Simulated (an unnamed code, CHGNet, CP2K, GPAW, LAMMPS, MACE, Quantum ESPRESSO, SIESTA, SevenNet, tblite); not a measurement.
# CP2K on water on Al(100) at 300 K (96 atoms): settings against a plane-wave reference, part 3 of 3

Aim: run water on Al(100) at 300 K (96 atoms) in CP2K and see how near its forces come to a plane-wave reference.

Program: CP2K 2026.2; the method stands at each step. Banners, paths, timers and routine set-up lines are dropped from the logs unmarked, and long logs keep their key lines alone; longer cuts are marked.

So far. Step 6 (PBE, DZVP-MOLOPT (SR for Al), 600/50 Ry …): Against the first run (6.9 %), the force difference from the reference is 11 %, with 928 basis functions against 928. Step 7 (PBE+D3, DZVP-MOLOPT-SR, 600/50 Ry, diagonalisation): Against the first run (6.9 %), the force difference from the reference is 7.3 %; the model has changed, so this is no error of the program alone.

### 8. BLYP, DZVP-MOLOPT-SR, 600/50 Ry, diagonalisation

Method: Kohn-Sham DFT, BLYP, GTH-BLYP pseudopotentials, Gaussian and plane waves, DZVP-MOLOPT-SR-GTH, diagonalisation.

Contents of input.inp:

```
&GLOBAL
  PROJECT cell
  RUN_TYPE ENERGY_FORCE
  PRINT_LEVEL LOW
&END GLOBAL
&FORCE_EVAL
  METHOD QS
  STRESS_TENSOR ANALYTICAL
  &DFT
    BASIS_SET_FILE_NAME BASIS_MOLOPT
    POTENTIAL_FILE_NAME GTH_POTENTIALS
    &MGRID
      CUTOFF 600
      REL_CUTOFF 50
      NGRIDS 5
    &END MGRID
    &QS
      EPS_DEFAULT 1.0E-12
    &END QS
    &SCF
      SCF_GUESS ATOMIC
      EPS_SCF 1.0E-06
      MAX_SCF 200
      ADDED_MOS 37
      &DIAGONALIZATION
        ALGORITHM STANDARD
      &END DIAGONALIZATION
      &SMEAR ON
        METHOD FERMI_DIRAC
        ELECTRONIC_TEMPERATURE [K] 580
      &END SMEAR
      &MIXING
        METHOD BROYDEN_MIXING
        ALPHA 0.15
        NBROYDEN 8
      &END MIXING
      &PRINT
        &RESTART OFF
        &END RESTART
      &END PRINT
    &END SCF
    &XC
      &XC_FUNCTIONAL BLYP
      &END XC_FUNCTIONAL
    &END XC
    &PRINT
      &MULLIKEN ON
      &END MULLIKEN
      &LOWDIN ON
      &END LOWDIN
      &MO ON
        EIGENVALUES T
        OCCUPATION_NUMBERS T
        MO_INDEX_RANGE 123 146
        &EACH
          QS_SCF 0
        &END EACH
        ADD_LAST NUMERIC
      &END MO
    &END PRINT
  &END DFT
  &SUBSYS
    &CELL
      A 8.59135 0.00000 0.00000
      B 0.00000 8.59135 0.00000
      C 0.00000 0.00000 16.80510
    &END CELL
    &COORD
      SCALED
[... 96 atom lines left out: the same atoms as in the first run ...]
    &END COORD
    &KIND Al
      BASIS_SET DZVP-MOLOPT-SR-GTH-q3
      POTENTIAL GTH-BLYP-q3
    &END KIND
    &KIND O
      BASIS_SET DZVP-MOLOPT-SR-GTH-q6
      POTENTIAL GTH-BLYP-q6
    &END KIND
    &KIND H
      BASIS_SET DZVP-MOLOPT-SR-GTH-q1
      POTENTIAL GTH-BLYP-q1
    &END KIND
  &END SUBSYS
  &PRINT
    &FORCES ON
    &END FORCES
    &STRESS_TENSOR ON
    &END STRESS_TENSOR
  &END PRINT
&END FORCE_EVAL
```

The run is started by

```
> OMP_NUM_THREADS=2 cp2k.psmp -i input.inp > output.txt
```

Numbers of over 12 decimals in the logs are rounded to 6 here.

The log of the run:

```text
CP2K| version string:                                       CP2K version 2026.2
 CP2K| Input file name                                                 input.inp
 GLOBAL| Basis set file name                                        BASIS_MOLOPT
 GLOBAL| Potential file name                                      GTH_POTENTIALS
 GLOBAL| Run type                                                   ENERGY_FORCE
 GLOBAL| Total number of message passing processes                             1
 GLOBAL| Number of threads for this process                                    2
 TOTAL NUMBERS AND MAXIMUM NUMBERS
  Total number of            - Atomic kinds:                                   3
                             - Atoms:                                         96
[... lines left out ...]
                        Smear method:                                FERMI_DIRAC
[... lines left out ...]
 Number of electrons:                                                        268
[... lines left out ...]
  Step     Update method    Convergence         Total energy    Change
[... lines left out ...]
  *** SCF run converged in    27 steps ***
[... lines left out ...]
  Fermi energy:                                                 0.147951
  Total energy:                                              -416.582853
  Total energy (extrapolated to T->0):                       -416.576447
[... lines left out ...]
 MO| E(Fermi):            0.147951 a.u.          4.025955 eV
[... lines left out ...]
       1     Al       1          2.839217                              0.160783
       2     Al       1          2.838192                              0.161808
       3     Al       1          2.761553                              0.238447
[...]
# Total charge                            268.000000                  0.000000
 !-----------------------------------------------------------------------------!
 LOWDIN POPULATION ANALYSIS
 #  Atom  Element  Kind  Atomic population                           Net charge
[...]
95     H        3          1.014557                             -0.014557
      96     H        3          1.032468                             -0.032468
 # Total charge                            268.000000                  0.000000
 ENERGY| Total FORCE_EVAL ( QS ) energy [hartree]           -416.582849
 FORCES| Atomic forces [hartree/bohr]
 FORCES|   Atom     x               y               z               |f|
 FORCES|      1 -2.14071942E-03 -6.93204061E-04  2.44685073E-02   2.45717533E-02
 FORCES|      2  1.45566180E-03 -3.02229641E-03  2.83580021E-02   2.85557264E-02
 FORCES|      3  2.44228102E-03 -4.26137555E-03  2.64240637E-02   2.68766664E-02
[...]
FORCES|     95  1.46726018E-02 -6.57639886E-03 -6.35873667E-03   1.72906853E-02
 FORCES|     96 -1.34177956E-02  5.84423761E-03  2.31629417E-03   1.48174752E-02
 FORCES| Sum    -9.27621501E-03  1.57866381E-02 -1.71985073E-02
 FORCES| Total atomic force                                       2.51208033E-02
 STRESS| Analytical stress tensor [bar]
 STRESS|                        x                   y                   z
 STRESS|      x        2.01318345430E+04   3.31424256586E+03   1.07146549452E+03
 STRESS|      y        3.31424256586E+03   2.03099340782E+04   5.43867516860E+03
 STRESS|      z        1.07146549452E+03   5.43867516860E+03   1.36255918654E+04
 STRESS| 1/3 Trace                                             1.80224534955E+04
```

Compared with the plane-wave run:

* r.m.s. force component: 0.5567 eV/Å
* r.m.s. difference of force components: 77.38 meV/Å
* longest difference of force vectors: 653.1 meV/Å
* force difference over r.m.s. force: 14.35 %
* slope of forces against the reference's: 1.022
* correlation of force components: 0.9905
* pressure: 1.802 GPa
* pressure difference: 2.144 GPa

Against the first run (6.9 %), the force difference from the reference is 14 %; the model has changed, so this is no error of the program alone.

The forces add up to 1.3 eV/Å instead of zero, usually a sign of too coarse a grid.

### 9. PBE, DZVP-MOLOPT-SR, 300/50 Ry, diagonalisation

Method: Kohn-Sham DFT, PBE, GTH-PBE pseudopotentials, Gaussian and plane waves, DZVP-MOLOPT-SR-GTH, diagonalisation.

input.inp, as its differences from that of step 8:

```diff
@@ -12,5 +12,4 @@
     &MGRID
-      CUTOFF 600
+      CUTOFF 300
       REL_CUTOFF 50
-      NGRIDS 5
     &END MGRID
@@ -42,3 +41,3 @@
     &XC
-      &XC_FUNCTIONAL BLYP
+      &XC_FUNCTIONAL PBE
       &END XC_FUNCTIONAL
@@ -73,3 +72,3 @@
       BASIS_SET DZVP-MOLOPT-SR-GTH-q3
-      POTENTIAL GTH-BLYP-q3
+      POTENTIAL GTH-PBE-q3
     &END KIND
@@ -77,3 +76,3 @@
       BASIS_SET DZVP-MOLOPT-SR-GTH-q6
-      POTENTIAL GTH-BLYP-q6
+      POTENTIAL GTH-PBE-q6
     &END KIND
@@ -81,3 +80,3 @@
       BASIS_SET DZVP-MOLOPT-SR-GTH-q1
-      POTENTIAL GTH-BLYP-q1
+      POTENTIAL GTH-PBE-q1
     &END KIND
```

The log of the run:

```text
CP2K| version string:                                       CP2K version 2026.2
 CP2K| Input file name                                                 input.inp
 GLOBAL| Basis set file name                                        BASIS_MOLOPT
 GLOBAL| Potential file name                                      GTH_POTENTIALS
 GLOBAL| Run type                                                   ENERGY_FORCE
 GLOBAL| Total number of message passing processes                             1
 GLOBAL| Number of threads for this process                                    2
 TOTAL NUMBERS AND MAXIMUM NUMBERS
  Total number of            - Atomic kinds:                                   3
                             - Atoms:                                         96
[... lines left out ...]
                        Smear method:                                FERMI_DIRAC
[... lines left out ...]
 Number of electrons:                                                        268
[... lines left out ...]
  Step     Update method    Convergence         Total energy    Change
[... lines left out ...]
  *** SCF run converged in    27 steps ***
[... lines left out ...]
  Fermi energy:                                                 0.132945
  Total energy:                                              -418.363220
  Total energy (extrapolated to T->0):                       -418.354986
[... lines left out ...]
 MO| E(Fermi):            0.132945 a.u.          3.617619 eV
[... lines left out ...]
       1     Al       1          2.833014                              0.166986
       2     Al       1          2.832112                              0.167888
       3     Al       1          2.744026                              0.255974
[...]
# Total charge                            268.000000                  0.000000
 !-----------------------------------------------------------------------------!
 LOWDIN POPULATION ANALYSIS
 #  Atom  Element  Kind  Atomic population                           Net charge
[...]
95     H        3          1.016721                             -0.016721
      96     H        3          1.035549                             -0.035549
 # Total charge                            268.000000                  0.000000
 ENERGY| Total FORCE_EVAL ( QS ) energy [hartree]           -418.363224
 FORCES| Atomic forces [hartree/bohr]
 FORCES|   Atom     x               y               z               |f|
 FORCES|      1 -1.79527655E-03 -7.21955351E-04  2.65504799E-02   2.66208981E-02
 FORCES|      2  8.83970426E-04 -3.33343666E-03  2.92107473E-02   2.94136187E-02
 FORCES|      3  2.87986230E-03 -4.59472333E-03  2.77167966E-02   2.82422715E-02
[...]
FORCES|     95  1.38535095E-02 -6.55064705E-03 -7.16812527E-03   1.69178226E-02
 FORCES|     96 -1.34969115E-02  4.39052641E-03  1.63836746E-03   1.42873227E-02
 FORCES| Sum    -9.98981000E-03 -2.33701590E-02 -1.90470300E-02
 FORCES| Total atomic force                                       3.17608247E-02
 STRESS| Analytical stress tensor [bar]
 STRESS|                        x                   y                   z
 STRESS|      x       -3.30483508092E+02   3.49359923254E+03   9.91176179871E+02
 STRESS|      y        3.49359923254E+03  -2.11372002932E+02   5.59678724247E+03
 STRESS|      z        9.91176179871E+02   5.59678724247E+03  -1.07418995878E+04
 STRESS| 1/3 Trace                                            -3.76125169961E+03
```

Against the reference:

- r.m.s. force component: 0.5573 eV/Å
- r.m.s. difference of force components: 72.13 meV/Å
- longest difference of force vectors: 430.2 meV/Å
- force difference over r.m.s. force: 13.37 %
- slope of forces against the reference's: 1.025
- correlation of force components: 0.992
- pressure: -0.3761 GPa
- pressure difference: -0.0344 GPa
- energy less the same-level run's: -1.039 meV/atom
- r.m.s. force difference from the same-level run: 62.34 meV/Å

This is a coarse setting, run to see what it loses.

Against the first run (6.9 %), the force difference from the reference is 13 %: the grid matters here.

The difference per atom is largest on O (0.24 eV/Å on average, against 0.039 on H). The forces add up to 1.6 eV/Å instead of zero, usually a sign of too coarse a grid.

### 10. Side by side

Differences are against the plane-wave reference, forces as r.m.s. over components; share is that over the reference's r.m.s. force, slope the least-squares factor from reference forces to these. Total energies of different programs have different zeros and aren't compared.

```csv
run,"Δ force, r.m.s. (meV/Å)",share (%),slope,Δ pressure (GPa)
reference,-,-,-,-
"CP2K PBE, DZVP-MOLOPT-SR, 600/50 Ry, diagonalisation",37.3,6.92,1.014,-0.0723
"CP2K PBE, SZV-MOLOPT-SR, 600/50 Ry, diagonalisation (coarse)",1323,245,-0.424,7.46
"CP2K PBE, TZV2P-UZH, 600/50 Ry, diagonalisation",45.5,8.43,0.960,0.0489
"CP2K PBE, DZVP-MOLOPT-SR, 420/50 Ry, diagonalisation (coarse)",49.2,9.12,1.014,-0.064
"CP2K PBE, DZVP-MOLOPT (SR for Al), 600/50 Ry, diagonalisation",58.8,10.9,0.982,0.0529
"CP2K PBE+D3, DZVP-MOLOPT-SR, 600/50 Ry, diagonalisation",39.3,7.29,1.024,-1.06
"CP2K BLYP, DZVP-MOLOPT-SR, 600/50 Ry, diagonalisation",77.4,14.3,1.022,2.14
"CP2K PBE, DZVP-MOLOPT-SR, 300/50 Ry, diagonalisation (coarse)",72.1,13.4,1.025,-0.0344
```

Rows marked coarse were listed beforehand as settings not expected to be converged; some can still land near the reference.

Mean charges by element (e), by run and scheme:

```csv
run,scheme,Al,O,H
reference,Löwdin,+0.03,-0.67,+0.38
"CP2K PBE, DZVP-MOLOPT-SR, 600/50 Ry, diagonalisation",Mulliken,-0.01,-0.28,+0.15
"CP2K PBE, TZV2P-UZH, 600/50 Ry, diagonalisation",Mulliken,+0.01,-0.92,+0.45
"CP2K PBE, DZVP-MOLOPT-SR, 420/50 Ry, diagonalisation",Mulliken,-0.01,-0.28,+0.15
"CP2K PBE, DZVP-MOLOPT (SR for Al), 600/50 Ry, diagonalisation",Mulliken,-0.01,-0.41,+0.22
"CP2K PBE+D3, DZVP-MOLOPT-SR, 600/50 Ry, diagonalisation",Mulliken,-0.01,-0.28,+0.15
"CP2K BLYP, DZVP-MOLOPT-SR, 600/50 Ry, diagonalisation",Mulliken,0.00,-0.29,+0.14
```

The reference's Löwdin charges lack the electrons that the projection spills, 0.031 e an atom on average.

Within one program, basis, potentials and functional, energies share a zero. Each run against its twin at the usual cutoff or grid and solver:

```csv
run,twin,Δ energy (meV/atom),"Δ force, r.m.s. (meV/Å)"
"CP2K PBE, DZVP-MOLOPT-SR, 420/50 Ry, diagonalisation","DZVP-MOLOPT-SR, 600/50 Ry, diagonalisation",-0.142,52.0
"CP2K PBE, DZVP-MOLOPT-SR, 300/50 Ry, diagonalisation","DZVP-MOLOPT-SR, 600/50 Ry, diagonalisation",-1.04,62.3
```

Further runs of this program without a result: CP2K GFN1-xTB, diagonalisation (not converged).

### 11. What came out

```yaml
nearest_in_forces: CP2K PBE, DZVP-MOLOPT-SR, 600/50 Ry, diagonalisation, 6.9 %
```

The PBE runs in local orbitals, coarse settings apart, differ by 6.9 % (CP2K PBE, DZVP-MOLOPT-SR, 600/50 Ry, diagonalisation) to 11 % (CP2K PBE, DZVP-MOLOPT (SR for Al), 600/50 Ry, diagonalisation); basis, grid and potentials can all enter. Rows with another functional or a dispersion term differ by 7.3 % (CP2K PBE+D3, DZVP-MOLOPT-SR, 600/50 Ry, diagonalisation) to 14 % (CP2K BLYP, DZVP-MOLOPT-SR, 600/50 Ry, diagonalisation), which mixes the change of model with differences of basis and potentials. Runs with settings chosen to be coarse differ by 9.1 % (CP2K PBE, DZVP-MOLOPT-SR, 420/50 Ry, diagonalisation) to 245 % (CP2K PBE, SZV-MOLOPT-SR, 600/50 Ry, diagonalisation), their programs' other errors included. In pressure, CP2K PBE, SZV-MOLOPT-SR, 600/50 Ry, diagonalisation misses by +7.5 GPa, at the same functional. Charges hang on scheme and program or settings: among these rows the mean for O runs from -0.92 to -0.28 e. With short bonds to hydrogen, sets of potentials differ among themselves by several per cent in forces even at converged cutoffs, so the reference isn't exact here either. The network of contacts between molecules at the start is that of the classical potential that made the cell, and needn't be the one that DFT or experiment would give. The reference's PBE has no dispersion term, which matters for the binding between molecules or layers. The electronic-structure runs sample only Γ, in a cell whose shortest periodic width is 9 Å, which is coarse for a cell with partly filled levels.

[Also dropped from logs without a mark: logging warnings of Python, and SIESTA's first energy breakdown and zero terms.]

[Logs are printed without paths, hosts, clocks, repeated set-up lines and the standing remarks that a program may print on its own settings, such as how far it seeks lower states.]

[Hosts, paths, dates, database ids (printed as entryN), source tags and the programs' standing remarks are cut or masked in the printed files.]

[This study's Quantum ESPRESSO runs used version 7.5.]
